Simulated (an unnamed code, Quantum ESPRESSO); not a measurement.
# TiTe2 (Fm-3m): faulty phonon inputs, part 2 of 2

Wanted: the program's answer to mistakes in the inputs for TiTe2 (Fm-3m).

Quantum ESPRESSO 7.5; DFT LDA, scalar-relativistic, plane waves, GBRV ultrasoft pseudopotentials.

So far. Step 3 (Zone-centre response): The acoustic modes at Γ come out as far as 6.8 cm⁻¹ from zero, where they should vanish, a small numerical error.

The structure was built from a prototype and need not be the compound's stable phase.

**5. Zone-centre response: a smearing far too narrow for the mesh**

The response is run on the faulty ground state of the step before.

It starts from a fresh copy of the ground state of step 4.

Input file ph.in:

```
phonons
&INPUTPH
  prefix       = 'x'
  outdir       = './tmp'
  fildyn       = 'b.dyn'
  tr2_ph       = 1.0d-18
  alpha_mix(1) = 0.4
  nmix_ph      = 8
  niter_ph     = 50
/
0.000000000000 0.000000000000 0.000000000000
```

Launch:

```
$ OMP_NUM_THREADS=1 mpirun -n 4 ph.x -nk 4 -in ph.in > ph.out
```

The program printed:

```text
[banners, grids, parts of the stress and lines that vanish by symmetry left out]
[banner, memory and clock lines left out]
Program PHONON v.7.5

     ./tmp/x.save/

     IMPORTANT: XC functional enforced from input :
     Exchange-correlation= PZ
                           (   1   1   0   0   0   0   0)
     Any further DFT definition will be discarded
     Please, verify this is what you really want

     G-vector sticks info

     Check: negative core charge=   -0.000001

     negative rho (up, down):  7.026E-04 0.000E+00
     Reading collected, re-writing distributed wavefunctions in ./tmp/

     Number and degeneracy of irreps per q-point
       N         xq(1)         xq(2)         xq(3)   N irreps
       1   0.000000000   0.000000000   0.000000000       3
        3   3   3

     Calculation of q =    0.0000000   0.0000000   0.0000000

     phonons

     bravais-lattice index     =            2
     lattice parameter (alat)  =      12.7133  a.u.
     unit-cell volume          =     513.7042 (a.u.)^3
     number of atoms/cell      =            3
     number of atomic types    =            2
     kinetic-energy cut-off    =      40.0000  Ry
     charge density cut-off    =     240.0000  Ry
     convergence threshold     =      1.0E-18
     beta                      =       0.4000
     number of iterations used =            8
     Exchange-correlation= PZ
                           (   1   1   0   0   0   0   0)

     celldm(1)=   12.71328  celldm(2)=    0.00000  celldm(3)=    0.00000
     celldm(4)=    0.00000  celldm(5)=    0.00000  celldm(6)=    0.00000

     crystal axes: (cart. coord. in units of alat)
               a(1) = ( -0.5000  0.0000  0.5000 )
               a(2) = (  0.0000  0.5000  0.5000 )
               a(3) = ( -0.5000  0.5000  0.0000 )

     reciprocal axes: (cart. coord. in units 2 pi/alat)
               b(1) = ( -1.0000 -1.0000  1.0000 )
               b(2) = (  1.0000  1.0000  1.0000 )
               b(3) = ( -1.0000  1.0000 -1.0000 )

     Atoms inside the unit cell:

     Cartesian axes

     site n.  atom      mass           positions (alat units)
        1  Ti     47.8670   tau(    1) = (    0.00000    0.00000    0.00000  )
        2  Te    127.6000   tau(    2) = (   -0.75000    0.75000    0.75000  )
        3  Te    127.6000   tau(    3) = (   -0.25000    0.25000    0.25000  )

     Computing dynamical matrix for
                    q = (   0.0000000   0.0000000   0.0000000 )

     49 Sym.Ops. (with q -> -q+G )

     G cutoff =  982.5777  (  32311 G-vectors)     FFT grid: ( 45, 45, 45)
     G cutoff =  655.0518  (  17477 G-vectors)  smooth grid: ( 40, 40, 40)

     number of k points=    29  Marzari-Vanderbilt smearing, width (Ry)=  0.0005
                       cart. coord. in units 2pi/alat
        k(    1) = (   0.0000000   0.0000000   0.0000000), wk =   0.0039062
        k(    2) = (  -0.1250000   0.1250000  -0.1250000), wk =   0.0312500
        k(    3) = (  -0.2500000   0.2500000  -0.2500000), wk =   0.0312500
        [... further k-points left out ...]

     PseudoPot. # 1 for Ti read from file:
     ./pseudo/Ti.upf
     Pseudo is Ultrasoft + core correction, Zval = 12.0
     Using radial grid of  851 points,  6 beta functions with:
                l(1) =   0
                l(2) =   0
                l(3) =   1
                l(4) =   1
                l(5) =   2
                l(6) =   2
     Q(r) pseudized with  6 coefficients,  rinner =    1.000   1.000   1.000
                                                       1.000   1.000

     PseudoPot. # 2 for Te read from file:
     ./pseudo/Te.upf
     Pseudo is Ultrasoft + core correction, Zval =  6.0
     Using radial grid of  891 points,  5 beta functions with:
                l(1) =   0
                l(2) =   0
                l(3) =   1
                l(4) =   1
                l(5) =   2
     Q(r) pseudized with  6 coefficients,  rinner =    1.800   1.800   1.800
                                                       1.800   1.800

     Mode symmetry, O_h (m-3m)  point group:

     Atomic displacements:
     There are    3 irreducible representations

     Representation     1      3 modes -  To be done

     Representation     2      3 modes -  To be done

     Representation     3      3 modes -  To be done

     Alpha used in Ewald sum =   2.3000

     negative rho (up, down):  7.026E-04 0.000E+00

     Representation #   1 modes #   1   2   3

     Self-consistent Calculation
      iter #   1   av.it.:   6.9
      thresh= 1.000E-02 alpha_mix =  0.400 |ddv_scf|^2 =  6.933E-08
      iter #   2   av.it.:  15.4
      thresh= 2.633E-05 alpha_mix =  0.400 |ddv_scf|^2 =  3.201E-09
      iter #   3   av.it.:  15.5
      thresh= 5.658E-06 alpha_mix =  0.400 |ddv_scf|^2 =  4.993E-10
      iter #   4   av.it.:  16.4
      thresh= 2.234E-06 alpha_mix =  0.400 |ddv_scf|^2 =  7.735E-13
      iter #   5   av.it.:  17.0
      thresh= 8.795E-08 alpha_mix =  0.400 |ddv_scf|^2 =  1.012E-13
      iter #   6   av.it.:  17.1
      thresh= 3.181E-08 alpha_mix =  0.400 |ddv_scf|^2 =  4.242E-15
      iter #   7   av.it.:  17.1
      thresh= 6.513E-09 alpha_mix =  0.400 |ddv_scf|^2 =  7.334E-17
      iter #   8   av.it.:  16.6
      thresh= 8.564E-10 alpha_mix =  0.400 |ddv_scf|^2 =  1.327E-18
      iter #   9   av.it.:  15.3
      thresh= 1.152E-10 alpha_mix =  0.400 |ddv_scf|^2 =  2.410E-19

     End of self-consistent calculation

     Convergence has been achieved

     Representation #   2 modes #   4   5   6

     Self-consistent Calculation
      iter #   1   av.it.:   6.3
      thresh= 1.000E-02 alpha_mix =  0.400 |ddv_scf|^2 =  1.237E-08
      iter #   2   av.it.:  15.6
      thresh= 1.112E-05 alpha_mix =  0.400 |ddv_scf|^2 =  2.262E-09
      iter #   3   av.it.:  16.1
      thresh= 4.756E-06 alpha_mix =  0.400 |ddv_scf|^2 =  2.095E-10
      iter #   4   av.it.:  16.6
      thresh= 1.448E-06 alpha_mix =  0.400 |ddv_scf|^2 =  2.925E-12
      iter #   5   av.it.:  16.9
      thresh= 1.710E-07 alpha_mix =  0.400 |ddv_scf|^2 =  1.693E-13
[...]
End of self-consistent calculation

     Convergence has been achieved

     Representation #   3 modes #   7   8   9

     Self-consistent Calculation
[...]
iter #   4   av.it.:  16.5
      thresh= 3.993E-06 alpha_mix =  0.400 |ddv_scf|^2 =  2.540E-11
      iter #   5   av.it.:  16.8
      thresh= 5.040E-07 alpha_mix =  0.400 |ddv_scf|^2 =  8.797E-13
      iter #   6   av.it.:  16.4
      thresh= 9.379E-08 alpha_mix =  0.400 |ddv_scf|^2 =  9.985E-14
      iter #   7   av.it.:  17.2
      thresh= 3.160E-08 alpha_mix =  0.400 |ddv_scf|^2 =  1.751E-15
      iter #   8   av.it.:  17.3
      thresh= 4.185E-09 alpha_mix =  0.400 |ddv_scf|^2 =  6.251E-17
      iter #   9   av.it.:  16.0
      thresh= 7.907E-10 alpha_mix =  0.400 |ddv_scf|^2 =  2.883E-18
      iter #  10   av.it.:  16.3
      thresh= 1.698E-10 alpha_mix =  0.400 |ddv_scf|^2 =  4.789E-20

     End of self-consistent calculation

     Convergence has been achieved

     Number of q in the star =    1
     List of q in the star:
          1   0.000000000   0.000000000   0.000000000

     Diagonalizing the dynamical matrix

     q = (    0.000000000   0.000000000   0.000000000 )

 **************************************************************************
     freq (    1) =      -0.215849 [THz] =      -7.199953 [cm-1]
     freq (    2) =      -0.215849 [THz] =      -7.199953 [cm-1]
     freq (    3) =      -0.215849 [THz] =      -7.199953 [cm-1]
     freq (    4) =       3.847592 [THz] =     128.341858 [cm-1]
     freq (    5) =       3.847592 [THz] =     128.341858 [cm-1]
     freq (    6) =       3.847592 [THz] =     128.341858 [cm-1]
     freq (    7) =       4.941974 [THz] =     164.846523 [cm-1]
     freq (    8) =       4.941974 [THz] =     164.846523 [cm-1]
     freq (    9) =       4.941974 [THz] =     164.846523 [cm-1]
 **************************************************************************

     Mode symmetry, O_h (m-3m)  point group:

     freq (   1-   3) =         -7.2  [cm-1]   --> T_1u G_15  G_4- I
     freq (   4-   6) =        128.3  [cm-1]   --> T_2g G_25' G_5+ R
     freq (   7-   9) =        164.8  [cm-1]   --> T_1u G_15  G_4- I
```

The run ended normally, but on settings that are not sound.

The fault: a smearing far too narrow for the mesh; the modes run from -7 to 165 cm⁻¹, where the sound run has -7 to 139 cm⁻¹.

With so few points the Fermi surface is sampled by chance; width and mesh have to be chosen together.

**6. Ground state: a wrong count of atoms**

Input file scf.in:

```
&CONTROL
  calculation = 'scf'
  prefix      = 'x'
  outdir      = './tmp'
  pseudo_dir  = './pseudo'
  tprnfor     = .true.
  tstress     = .true.
/
&SYSTEM
  ibrav       = 2
  celldm(1)   = 12.71328281
  nat         = 4
  ntyp        = 2
  ecutwfc     = 40.0
  ecutrho     = 240.0
  occupations = 'smearing'
  smearing    = 'mv'
  degauss     = 0.02
/
&ELECTRONS
  conv_thr         = 1.0d-10
  mixing_beta      = 0.7
  electron_maxstep = 60
/
ATOMIC_SPECIES
 Ti     47.8670  Ti.upf
 Te    127.6000  Te.upf
ATOMIC_POSITIONS crystal
 Ti     0.000000000   0.000000000   0.000000000
 Te     0.750000000   0.750000000   0.750000000
 Te     0.250000000   0.250000000   0.250000000
K_POINTS automatic
 8 8 8 0 0 0
```

Launch:

```
$ OMP_NUM_THREADS=1 mpirun -n 4 pw.x -nk 4 -in scf.in > scf.out
```

The program printed:

```text
[banner, memory and clock lines left out]
Program PWSCF v.7.5

 %%%%%%%%%%%%%%%%%%%%%%%%%%%%%%%%%%%%%%%%%%%%%%%%%%%%%%%%%%%%%%%%%%%%%%%%%%%%%%
     Error in routine read_cards (4):
     wrong number of columns in ATOMIC_POSITIONS
 %%%%%%%%%%%%%%%%%%%%%%%%%%%%%%%%%%%%%%%%%%%%%%%%%%%%%%%%%%%%%%%%%%%%%%%%%%%%%%

     stopping ...
```

The program refused the input: “Error in routine read_cards (4): wrong number of columns in ATOMIC_POSITIONS”.

The fault: a wrong count of atoms.

The count has to match the list of positions.

**7. Outcome**

```yaml
a_smearing_far_too_narrow_for_the_mesh_pw_x: ran to the end; the pressure is 0.08300 GPa against 0.001 GPa in the sound run
a_smearing_far_too_narrow_for_the_mesh_ph_x: ran to the end; the modes run from -7 to 165 cm⁻¹, where the sound run has -7 to 139 cm⁻¹
a_wrong_count_of_atoms_pw_x: refused: Error in routine read_cards (4): wrong number of columns in ATOMIC_POSITIONS
```

An error message ends the chain for a wrong count of atoms. It runs on without an error for a smearing far too narrow for the mesh; there the results, not the exit status, have to be read.

[Host names and launcher messages were left out of these logs when they were recorded.]

[Logs are printed without paths, hosts, clocks, repeated set-up lines and the standing remarks that a program may print on its own settings, such as how far it seeks lower states.]

[Hosts, paths, dates, database ids (printed as entryN), source tags and the programs' standing remarks are cut or masked in the printed files.]
